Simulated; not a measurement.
# I(V) of Au(100) / 1 layer LiH / Pt(100), part 2 of 2

Aim: the current through Au(100) / 1 layer LiH / Pt(100) against voltage, with the density solved under bias.

unnamed code; plane-wave DFT, PBE+D3(BJ), PAW files; relaxation of a short slab with its lowest layers held; PAW set soft_1 (the session's first sound run).

So far. Step 2 (Relaxation of a short slab): One spacing between layers goes from 2.90 Å at the start to 1.90 Å. The largest force component on a free atom ends at 0.0014 eV/Å, under the tolerance of 0.03, after 11 steps.

### 3. Current against voltage

Bulk layers are now laid under and over the relaxed middle, so that the leads repeat exactly. The density is solved on a 7×7 mesh with one point along the slab's normal, since vacuum closes the cell; the transmission takes a finer 20×20 mesh, because tunnelling weighs small parts of the zone. The current is taken at 300 K, and the energy step of 0.036 eV resolves that Fermi function; the density is filled with the wider smearing of 0.1 eV, which the coarser mesh needs. The outer part of each lead acts as a reservoir. Both signs of the bias are run because the two electrodes differ.

This step: plane-wave DFT, PBE, PAW files; density and current solved under bias between two reservoirs (Landauer), middle relaxed in a short slab, bulk layers laid on; PAW set soft_1.

System of this step: Au(100) / 1 layer LiH / Pt(100). The cell holds 28 atoms: 13 Au, 1 H, 1 Li and 13 Pt. Cell: a = 2.884 Å, b = 2.884 Å, c = 64.083 Å, α = 90.0°, β = 90.0°, γ = 90.0°. It derives from LiH and Au and Pt. Regions: left lead, 13 atoms (13 Au); barrier, 2 atoms (1 H and 1 Li); right lead, 13 atoms (13 Pt). Vacuum lies along c.

input.yaml reads:

```yaml
crystal:
  lattice:
    - [2.8837582304, 0.0, 0.0]
    - [0.0, 2.8837582304, 0.0]
    - [0.0, 0.0, 64.0826909953]
  atoms:
    - { symbol: Au, position: [0.0, 0.0, 0.1092338647] }
    - { symbol: Au, position: [0.5, 0.5, 0.1410540797] }
    - { symbol: Au, position: [0.0, 0.0, 0.1728742946] }
    - { symbol: Au, position: [0.5, 0.5, 0.2046945095] }
    - { symbol: Au, position: [0.0, 0.0, 0.2365147244] }
    - { symbol: Au, position: [0.5, 0.5, 0.2683349393] }
    - { symbol: Au, position: [0.0, 0.0, 0.3001551542] }
    - { symbol: Au, position: [0.5, 0.5, 0.3319753692] }
    - { symbol: Au, position: [0.0, 0.0, 0.3637955841] }
    - { symbol: Au, position: [0.5, 0.5, 0.395615799] }
    - { symbol: Au, position: [0.0, 0.0, 0.4274360139] }
    - { symbol: Au, position: [0.5, 0.5, 0.4598377788] }
    - { symbol: Au, position: [0.0, 0.0, 0.4926033439] }
    - { symbol: H, position: [0.0, 0.0, 0.5231654945] }
    - { symbol: Li, position: [0.5, 0.5, 0.5223065837] }
    - { symbol: Pt, position: [0.0, 0.0, 0.5492756203] }
    - { symbol: Pt, position: [0.5, 0.5, 0.5795009229] }
    - { symbol: Pt, position: [0.0, 0.0, 0.6077977604] }
    - { symbol: Pt, position: [0.5, 0.5, 0.6360945979] }
    - { symbol: Pt, position: [0.0, 0.0, 0.6643914354] }
    - { symbol: Pt, position: [0.5, 0.5, 0.6926882729] }
    - { symbol: Pt, position: [0.0, 0.0, 0.7209851103] }
    - { symbol: Pt, position: [0.5, 0.5, 0.7492819478] }
    - { symbol: Pt, position: [0.0, 0.0, 0.7775787853] }
    - { symbol: Pt, position: [0.5, 0.5, 0.8058756228] }
    - { symbol: Pt, position: [0.0, 0.0, 0.8341724603] }
    - { symbol: Pt, position: [0.5, 0.5, 0.8624692978] }
    - { symbol: Pt, position: [0.0, 0.0, 0.8907661353] }
kpoints:
  mp_grid: { grid: [7, 7, 1] }
hamiltonian:
  xc: pbe
  pseudopotentials: { kind: paw, paw: { folder: soft_1 } }
scf:
  occupations: { method: fermi_dirac, width: 0.1 }
  max_iter: 80
output:
  current_voltage:
    leads: [[4, 6], [22, 24]]
    bias: [0.5, -0.5, 1.0, -1.0]
    kmesh: [20, 20]
    de: 0.036
    electrode_ends: [12, 15]
  write_potential: true
  write_density: true
  volumetric_format: npy
  elf: true
```

On the command line:

```bash
$ dft run input.yaml --threads 4 --pin off --max-ram 15360MiB --backend cpu --events-out ev --progress --plain --runs-dir out
```

Numbers of over 12 decimals in the logs are rounded to 6 here.

The log of the run:

```text
[...]
Crystal: 28 atoms, lattice volume = 532.916 Å³
Basis set: ecut = 420 eV, 10355 PW (Γ)
Bands: 291, of which v1, the nominal top of the filled ones, is band 243 counted from 1 (242 counted from 0)
Symmetry: 8 space group operations
[...]
k-points: 10 of 49
[...]
SCF iter   1: F=—  HF=-334017.666760 eV  |F-HF|=—  |Δ(HF+E_count)|=         —  Δρ=7.24e-2  dr2=2.43e2  ethr=3.10e-3  ⟨swp⟩=6.0  Hψ=10950  notcnv=0  defer=112
[...]
SCF iter  12: F=-334007.030752 eV  HF=-334007.030753 eV  |F-HF|=6.77e-8  |Δ(HF+E_count)|=   1.89e-8  Δρ=1.87e-6  dr2=7.31e-8  ethr=2.06e-11  ⟨swp⟩=12.9  Hψ=14754  notcnv=0
SCF 1 converged in 12 iterations: F = -334007.030752 eV  dr2 = 7.31e-8
[...]
bias +0 V, iteration  1: dr2 2.51e-1 eV, mean Fermi level 16.1994 eV
bias +0 V, iteration  2: dr2 1.79e-2 eV, mean Fermi level 16.1961 eV
bias +0 V, iteration  3: dr2 1.64e-3 eV, mean Fermi level 16.2004 eV
bias +0 V, iteration  4: dr2 9.19e-5 eV, mean Fermi level 16.2012 eV
bias +0 V, iteration  5: dr2 2.36e-5 eV, mean Fermi level 16.2014 eV
bias +0 V, iteration  6: dr2 5.71e-6 eV, mean Fermi level 16.2014 eV
bias +0 V, iteration  7: dr2 2.77e-7 eV, mean Fermi level 16.2014 eV
bias +0 V, iteration  8: dr2 4.39e-8 eV, mean Fermi level 16.2014 eV
bias +0.5 V, iteration  1: dr2 6.88e1 eV, mean Fermi level 16.3601 eV
bias +0.5 V, iteration  2: dr2 1.30e1 eV, mean Fermi level 16.2828 eV
bias +0.5 V, iteration  3: dr2 8.68e-3 eV, mean Fermi level 16.2242 eV
bias +0.5 V, iteration  4: dr2 3.05e-3 eV, mean Fermi level 16.2236 eV
bias +0.5 V, iteration  5: dr2 1.10e-3 eV, mean Fermi level 16.2281 eV
bias +0.5 V, iteration  6: dr2 3.37e-5 eV, mean Fermi level 16.2259 eV
bias +0.5 V, iteration  7: dr2 3.01e-6 eV, mean Fermi level 16.2257 eV
bias +0.5 V, iteration  8: dr2 7.17e-7 eV, mean Fermi level 16.2257 eV
bias +0.5 V, iteration  9: dr2 1.99e-7 eV, mean Fermi level 16.2257 eV
bias +0.5 V, iteration 10: dr2 1.30e-8 eV, mean Fermi level 16.2257 eV
bias -0.5 V, iteration  1: dr2 1.42e-1 eV, mean Fermi level 16.1817 eV
bias -0.5 V, iteration  2: dr2 2.35e-2 eV, mean Fermi level 16.1783 eV
bias -0.5 V, iteration  3: dr2 3.57e-4 eV, mean Fermi level 16.1766 eV
bias -0.5 V, iteration  4: dr2 6.70e-5 eV, mean Fermi level 16.1763 eV
bias -0.5 V, iteration  5: dr2 6.97e-6 eV, mean Fermi level 16.1768 eV
bias -0.5 V, iteration  6: dr2 8.60e-7 eV, mean Fermi level 16.1767 eV
bias -0.5 V, iteration  7: dr2 1.96e-7 eV, mean Fermi level 16.1767 eV
bias -0.5 V, iteration  8: dr2 5.66e-8 eV, mean Fermi level 16.1767 eV
bias +1 V, iteration  1: dr2 2.17e0 eV, mean Fermi level 16.2725 eV
bias +1 V, iteration  2: dr2 4.09e-2 eV, mean Fermi level 16.2582 eV
bias +1 V, iteration  3: dr2 2.30e-3 eV, mean Fermi level 16.2588 eV
bias +1 V, iteration  4: dr2 8.03e-4 eV, mean Fermi level 16.2600 eV
bias +1 V, iteration  5: dr2 3.24e-4 eV, mean Fermi level 16.2591 eV
bias +1 V, iteration  6: dr2 6.52e-5 eV, mean Fermi level 16.2587 eV
bias +1 V, iteration  7: dr2 4.44e-6 eV, mean Fermi level 16.2587 eV
bias +1 V, iteration  8: dr2 2.98e-7 eV, mean Fermi level 16.2587 eV
bias +1 V, iteration  9: dr2 1.05e-8 eV, mean Fermi level 16.2587 eV
bias -1 V, iteration  1: dr2 1.82e0 eV, mean Fermi level 16.1680 eV
bias -1 V, iteration  2: dr2 3.07e-1 eV, mean Fermi level 16.1642 eV
bias -1 V, iteration  3: dr2 5.34e-3 eV, mean Fermi level 16.1623 eV
bias -1 V, iteration  4: dr2 7.88e-4 eV, mean Fermi level 16.1623 eV
bias -1 V, iteration  5: dr2 1.53e-4 eV, mean Fermi level 16.1632 eV
bias -1 V, iteration  6: dr2 7.31e-6 eV, mean Fermi level 16.1632 eV
bias -1 V, iteration  7: dr2 2.38e-6 eV, mean Fermi level 16.1631 eV
bias -1 V, iteration  8: dr2 6.43e-7 eV, mean Fermi level 16.1631 eV
bias -1 V, iteration  9: dr2 1.11e-7 eV, mean Fermi level 16.1631 eV
bias -1 V, iteration 10: dr2 2.62e-8 eV, mean Fermi level 16.1631 eV
transmission: 304 of 3036 steps passed
transmission: 611 of 3036 steps passed
[...]
transmission: 3036 of 3036 steps passed
[...]
SCF converged after 12 iterations
Free energy (F): -334007.030752 eV
[...]
Internal energy: -334006.350361 eV  (E = F + TS)
E sigma→0 (E₀):  -334006.690557 eV
Entropy (-TS):   -0.680392 eV (-24.300 meV/atom)
Fermi energy:    16.190772 eV
[...]
--- Band table (eV; the first three rows and the last of 10) ---
  k-point 0: bands = [... 239 lower, 15.0622, 15.1596, 15.3215, 15.3494, 15.4637, 15.4637, 15.5716, 15.8099, ... 44 higher]
  k-point 1: bands = [... 239 lower, 15.0848, 15.1585, 15.2603, 15.2769, 15.2802, 15.4893, 15.5661, 15.6595, ... 44 higher]
  k-point 2: bands = [... 239 lower, 15.3466, 15.4259, 15.5296, 15.6533, 15.8535, 15.8593, 16.0497, 16.1512, ... 44 higher]
  k-point 9: bands = [... 239 lower, 17.3726, 17.8844, 17.9842, 18.2113, 18.5226, 18.5783, 18.8374, 18.8813, ... 44 higher]
--- Current–voltage curve ---
  leads      : [4, 6] from 7.00 to 27.39 and [22, 24] from 37.14 to 57.08 Å, reservoirs outside 19.98 and 44.39
  electrodes : end at 31.57 and 35.20 Å
  density    : 309 bands, filled at a thermal energy of 1.000e-1 eV; current at 300 K
  bias (V)   current (A)   every other point   every other energy   edges, levels   drop (V)   electrons moved   misfit (meV)   iterations
        +0      0.0000e0            0.0000e0             0.0000e0        0.0000e0     +0.000            0.00e0           78.2   8
      +0.5     2.7263e-5           2.7793e-5            2.7268e-5       3.9800e-7     +0.269           2.11e-3          100.1   10
      -0.5    -2.7919e-5          -2.7345e-5           -2.7970e-5       8.0603e-8     -0.254          -3.93e-3           91.6   8
        +1     5.4573e-5           5.5477e-5            5.4571e-5       2.5159e-8     +0.551           4.56e-3          147.0   9
        -1    -5.1806e-5          -5.0625e-5           -5.1835e-5       2.8689e-8     -0.542          -9.78e-3          112.8   10
  At 0 V the conductance is 5.5356e-5 S, 6.6565e14 S/m².
```

Elapsed: 30 min, on 4 threads of Arm Neoverse V1, shared host; peak memory 4.2 GiB.

The column dr2 measures how far the density is from self-consistency, as an energy; F and HF (Harris–Foulkes) agree once it is small.

Numbers from this step:

| Item | Value |
| --- | --- |
| free energy | -334007.0308 eV |
| energy at zero smearing | -334006.6906 eV |
| Fermi energy | 16.19 eV |
| conductance at 0 V | 6.66e14 S/m² |
| conductance at 0 V per cell | 0.7144 G₀ |
| current at 0.5 V | 2.73e-5 A |
| voltage drop at 0.5 V | 0.2692 V |
| current at -0.5 V | -2.79e-5 A |
| voltage drop at -0.5 V | -0.2536 V |
| current at 1 V | 5.46e-5 A |
| voltage drop at 1 V | 0.5506 V |
| current at -1 V | -5.18e-5 A |
| voltage drop at -1 V | -0.5417 V |
| cell area | 8.316 Å² |
| I/V at the lowest positive bias, per cell | 0.7037 G₀ |

Cell area 8.316 Å². The current through one cell, I by bias:

```csv
bias (V),"current through one cell, I (μA)"
-1.000,-51.8
-0.500,-27.9
0.000,0
0.500,27.3
1.000,54.6
```

Curves for up to five of the biases; the window between the two Fermi levels is ±V/2. The transmission per spin, zone mean by energy, zero at the mean Fermi level; read off at these points:

| energy (eV) | 0 V | 0.5 V | -0.5 V | 1 V | -1 V |
| --- | --- | --- | --- | --- | --- |
| -0.792 | - | - | - | 0.583 | 0.459 |
| -0.684 | - | - | - | 0.625 | 0.458 |
| -0.576 | - | - | - | 0.641 | 0.503 |
| -0.468 | - | 0.675 | 0.526 | 0.669 | 0.540 |
| -0.324 | - | 0.678 | 0.579 | 0.675 | 0.540 |
| -0.216 | 0.697 | 0.681 | 0.686 | 0.692 | 0.586 |
| -0.144 | 0.705 | 0.709 | 0.744 | 0.711 | 0.607 |
| -0.108 | 0.699 | 0.706 | 0.757 | 0.716 | 0.627 |
| -0.036 | 0.721 | 0.708 | 0.719 | 0.713 | 0.713 |
| 0.000 | 0.717 | 0.703 | 0.716 | 0.699 | 0.765 |
| 0.108 | 0.716 | 0.720 | 0.727 | 0.724 | 0.776 |
| 0.216 | 0.710 | 0.692 | 0.732 | 0.715 | 0.764 |
| 0.324 | - | 0.721 | 0.685 | 0.718 | 0.751 |
| 0.468 | - | 0.716 | 0.711 | 0.710 | 0.712 |
| 0.576 | - | - | - | 0.705 | 0.701 |
| 0.684 | - | - | - | 0.689 | 0.691 |
| 0.792 | - | - | - | 0.682 | 0.667 |

Table of open channels of the leads at 0 V, zone mean by energy, zero at the Fermi level:

```
energy (eV)  channels left  channels right
     -0.288          0.902            2.56
     -0.252          0.902            2.55
     -0.216          0.912            2.48
     -0.180          0.922            2.51
     -0.144          0.932            2.41
     -0.108          0.932            2.37
     -0.072          0.943            2.31
     -0.036          0.943            2.19
      0.000          0.953            2.08
      0.036          0.953            1.84
      0.072          0.922            1.81
      0.108          0.943            1.81
      0.144          0.953            1.73
      0.180          0.963            1.69
      0.216          0.963            1.67
      0.252          0.963            1.66
      0.288          0.983            1.49
```

Hartree potential energy less that at 0 V, planar mean against z:

```
z (Å)  0.5 V (eV)  -0.5 V (eV)  1 V (eV)  -1 V (eV)
  2.5       0.137       -0.129     0.270     -0.255
  5.0       0.242       -0.235     0.483     -0.465
  7.5       0.263       -0.262     0.534     -0.515
 10.0       0.243       -0.243     0.496     -0.482
 12.5       0.199       -0.201     0.403     -0.409
 15.0       0.155       -0.160     0.321     -0.329
 17.5       0.124       -0.124     0.249     -0.266
 20.0       0.103      -0.1000     0.211     -0.216
 22.5      0.0944      -0.0965     0.196     -0.218
 25.0      0.0974      -0.0999     0.188     -0.219
 27.5      0.0939      -0.0954     0.190     -0.221
 30.0      0.0872      -0.0883     0.178     -0.194
 32.5      0.0823      -0.0993     0.155     -0.197
 35.0     -0.0488       0.0776    -0.115      0.181
 37.5      -0.158        0.146    -0.317      0.294
 40.0      -0.160        0.153    -0.326      0.313
 42.5      -0.166        0.157    -0.341      0.323
 45.0      -0.167        0.152    -0.342      0.320
 47.5      -0.188        0.178    -0.375      0.370
 50.0      -0.208        0.207    -0.410      0.426
 52.5      -0.212        0.215    -0.418      0.441
 55.0      -0.222        0.223    -0.437      0.456
 57.5      -0.223        0.225    -0.440      0.460
 60.0      -0.153        0.167    -0.310      0.334
 62.5     -0.0432       0.0549   -0.0905      0.111
```

Valence density in the ca plane at fractional y = 0.000, with atoms of Au and H and Pt within 0.2 Å of it. It is the smooth field of the valence electrons, not physical close to the nuclei.

Values in units of 1e0 e/Å³, 5 rows by 16 columns, each cell a mean:
```
 0.2  0.2  3.7  6.3  0.3  0.1  2.2  7.6  0.7  0.7  4.9  4.3  0.2  0.5  6.6  2.4
 0.2  0.2  0.6  0.9  0.2  0.2  0.4  1.1  0.2  0.2  0.8  0.7  0.2  0.3  1.0  0.5
 0.2  0.2  0.2  0.3  0.2  0.2  0.2  0.3  0.1  0.1  0.3  0.3  0.3  0.3  0.3  0.3
 0.2  0.2  1.3  2.1  0.2  0.2  0.8  2.4  0.3  0.3  1.7  1.5  0.2  0.3  2.3  0.9
 0.3  0.2  4.9  8.4  0.3  0.1  2.9 10.0  0.9  1.0  6.2  5.4  0.2  0.6  8.3  3.2
```
Columns run along c (16.0 Å, from fractional 0.38 to 0.63 of the cell), rows up along a (2.9 Å). Atoms in or near the plane, at fractional coordinates: Au at (0.43, 0.00), Au at (0.49, 0.00), H at (0.52, 0.00), Pt at (0.55, 0.00), Pt at (0.61, 0.00).

Electrostatic potential energy in the ca plane at fractional y = 0.000, with atoms of Au and H and Pt within 0.2 Å of it. With pseudopotentials it is smooth inside the atoms' cores, unlike the true potential.

Ten even steps from '0' (-51 eV) to '9' (19 eV), each cell a mean:
```
99999953224899999742236986772001699998400048
99999975346999999864358999985224899999732379
99999998789999999987789999998778999999987899
99999999999999999999999999999999999999999999
99999999899999999998899999999989999999998999
99999986568999999975579999997546899999854689
99999963235899999843237998883002799999510159
89999852224899999732226874661000599998300038
```
Columns run along c (16.0 Å, from fractional 0.38 to 0.63 of the cell; values clipped at the 3rd and 97th percentile), rows up along a (2.9 Å). Atoms in or near the plane, at fractional coordinates: Au at (0.43, 0.00), Au at (0.49, 0.00), H at (0.52, 0.00), Pt at (0.55, 0.00), Pt at (0.61, 0.00).

ELF in the ca plane at fractional y = 0.000, with atoms of Au and H and Pt within 0.2 Å of it. It is the smooth field of the valence electrons, not physical close to the nuclei.

Ten even steps from '0' (0.11) to '9' (0.98), each cell a mean:
```
00134664210000245653259833555310001355542100
00123443100000124442236523444211011235421101
00111221100000112222111222221111111112211111
11111111101110011111100012221111111111111111
11111111101110011121100122211111111111111111
00112332100000123332124322333111111124321111
00124554210000134543248733555310001345532100
00135764310000246753269943555310002455553100
```
Columns run along c (16.0 Å, from fractional 0.40 to 0.65 of the cell), rows up along a (2.9 Å). Atoms in or near the plane, at fractional coordinates: Au at (0.43, 0.00), Au at (0.49, 0.00), H at (0.52, 0.00), Pt at (0.55, 0.00), Pt at (0.61, 0.00).

The biased cycles converged, and the potential of a lead differs from one period to the next by at most 147 meV, more than the few hundredths of an eV wanted.

By hand: at 1 V the transmission averages 0.705 per spin between −V/2 and V/2, so I ≈ G0 T V = 7.748×10⁻⁵ S × 0.705 × 1 V = 5.5e-5 A, against 5.5e-5 A from the program's sum.

### 4. Differences of the sweep

This step: plane-wave DFT, PBE, PAW files; density and current solved under bias between two reservoirs (Landauer), differences of the sweep; PAW set soft_1.

Table of dI/dV by differences by bias:

| bias (V) | dI/dV by differences (G0 a cell) |
| --- | --- |
| -0.750 | 0.617 |
| -0.250 | 0.721 |
| 0.250 | 0.704 |
| 0.750 | 0.705 |

Rectification, by row:

| \|V\| (V) | I(+V) / \|I(-V)\| |
| --- | --- |
| 0.5 | 0.9765 |
| 1 | 1.053 |

### 5. What came out

* conductance at 0 V: 6.7e14 S/m²
* current density at -1 V: -6.23e14 A/m²
* current density at -0.5 V: -3.36e14 A/m²
* current density at 0.5 V: 3.28e14 A/m²
* current density at 1 V: 6.56e14 A/m²
* voltage drop at 1 V: 0.551 V

The junction passes 6.6e14 A/m² at 1 V and has a conductance of 6.7e14 S/m² at 0 V. With 0.71 G0 per surface cell the junction passes 75 % of the leads' 0.95 channels, far from deep tunnelling. 55.1 % of the bias falls between the cuts in the two leads at 1 V, the rest at the reservoirs. From 0.5 to 1 V in size, I/V changes by a factor of 1.0 on the positive branch (near linear) and 0.93 on the negative one (near linear). At ±1 V the two directions differ by 5.3 % (9.6 % on the half mesh), too little to show a rectification. The leads' potential fails to repeat by up to 147 meV, more than the few hundredths of an eV wanted. On every other k-point the current differs by up to 2.3 % (at -1 V), a sign, though no proof, that the mesh serves. So thin a layer is no tunnel barrier yet. Spin-orbit coupling is left out, which matters for Au and Pt. The LiH is strained by -0.12 % in plane. Pt(100) is stretched by 4.0 % in plane to fit Au(100).

[Logs are printed without paths, hosts, clocks, repeated set-up lines and the standing remarks that a program may print on its own settings, such as how far it seeks lower states.]

[Hosts, paths, dates, database ids (printed as entryN), source tags and the programs' standing remarks are cut or masked in the printed files.]
